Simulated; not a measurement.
## PbO (model cell, started as CsCl type), mode at Γ of 207.9i cm⁻¹, pattern of space group no. 38: energy from the parent against largest atomic shift, fitted and tested on a withheld row

System: PbO (model cell, started as CsCl type), mode at Γ of 207.9i cm⁻¹, pattern of space group no. 38, 1 Pb and 1 O in the cell. Cell as run: a = 3.124, b = 3.124, c = 3.124 Å, angles 90.0, 90.0, 90.0°, 2 atoms. From the study “PbO (model cell, started as CsCl type): a soft mode frozen in”.

Method: DFT LDA, scalar-relativistic, plane waves, PAW. Settings shared by all rows: cutoff 420 eV. Each path keeps the symmetry of its pattern, so a lower phase may lie along a pattern not tried. Spin-orbit coupling is left out, which can matter for the heavy elements here. The starting cell was built on a prototype and not taken from a measurement, so the phase need not exist.

Computed values, one withheld:

```
largest atomic shift (Å)  energy from the parent (meV/atom)
                       0                               0.00
                    0.04                              -1.09
                    0.08                              -4.26
                    0.14                             -12.53
                    0.22                                  ?
                    0.32                             -52.06
                    0.45                             -74.74
                     0.6                             -60.08
```

Choose a law, fit it, and give the withheld energy from the parent (largest atomic shift = 0.22 Å).

**Law.** Measured from the parent, where it is zero, the energy is expanded in even powers of the amplitude, as for a mode whose two signs are alike. In symbols, E = c2 u² + c4 u⁴ + c6 u⁶, with energy from the parent in meV/atom.

**Fit.** Least squares on 6 rows gives c2 = -662.179, c4 = 1541.13 and c6 = -459.301.

```
largest atomic shift (Å)  computed      fit  computed − fit
                    0.04     -1.09   -1.056          -0.034
                    0.08     -4.26   -4.175          -0.085
                    0.14    -12.53  -12.390          -0.140
                    0.32    -52.06  -52.140           0.080
                    0.45    -74.74  -74.709          -0.031
                     0.6    -60.08  -60.083           0.003
```

The quadratic term is negative, so the parent is unstable along this mode; the fit's minimum lies at u = 0.491 Å, 76.5 meV/atom down.

**Prediction.** At largest atomic shift = 0.22 Å the law predicts -28.491 meV/atom. The computed value is -28.59 meV/atom, 0.099 below the prediction (0.3 % of it). The row lies between fitted rows, so this is an interpolation. The miss is 1.3 times the rms residual of the fit, 0.077.

Measured cost of this study's runs, whether or not they are used above (LDA, PbO, 2 atoms, cutoff 420 eV), all on 4 threads of Arm Neoverse V2, shared host:

| run | k-mesh | q-mesh | runs | wall time |
| --- | --- | --- | --- | --- |
| SCF | 6×6×6 | – | 1 | 0.34 s |
| cell relaxation | 8×8×8 | – | 2 | 2.4 to 5.4 s each |
| cell relaxation | 10×10×10 | – | 1 | 1 s |
| cell relaxation | 12×12×12 | – | 3 | 2.3 to 45 s each |
| DFPT phonons | 12×12×12 | – | 1 | 5.2 s |
| DFPT phonons | 12×12×12 | 4×4×4 | 1 | 2.4 min |
| SCF | 12×12×12 | – | 25 | 0.6 to 2.6 s each |
| DFPT phonons and Raman tensors | 8×8×8 | – | 1 | 2.9 min |
| cell relaxation | 9×9×9 | – | 1 | 3.5 s |
| DFPT phonons and Raman tensors | 9×9×9 | – | 1 | 89 s |

[Logs are printed without paths, hosts, clocks, repeated set-up lines and the standing remarks that a program may print on its own settings, such as how far it seeks lower states.]

[Hosts, paths, dates, database ids (printed as entryN), source tags and the programs' standing remarks are cut or masked in the printed files.]
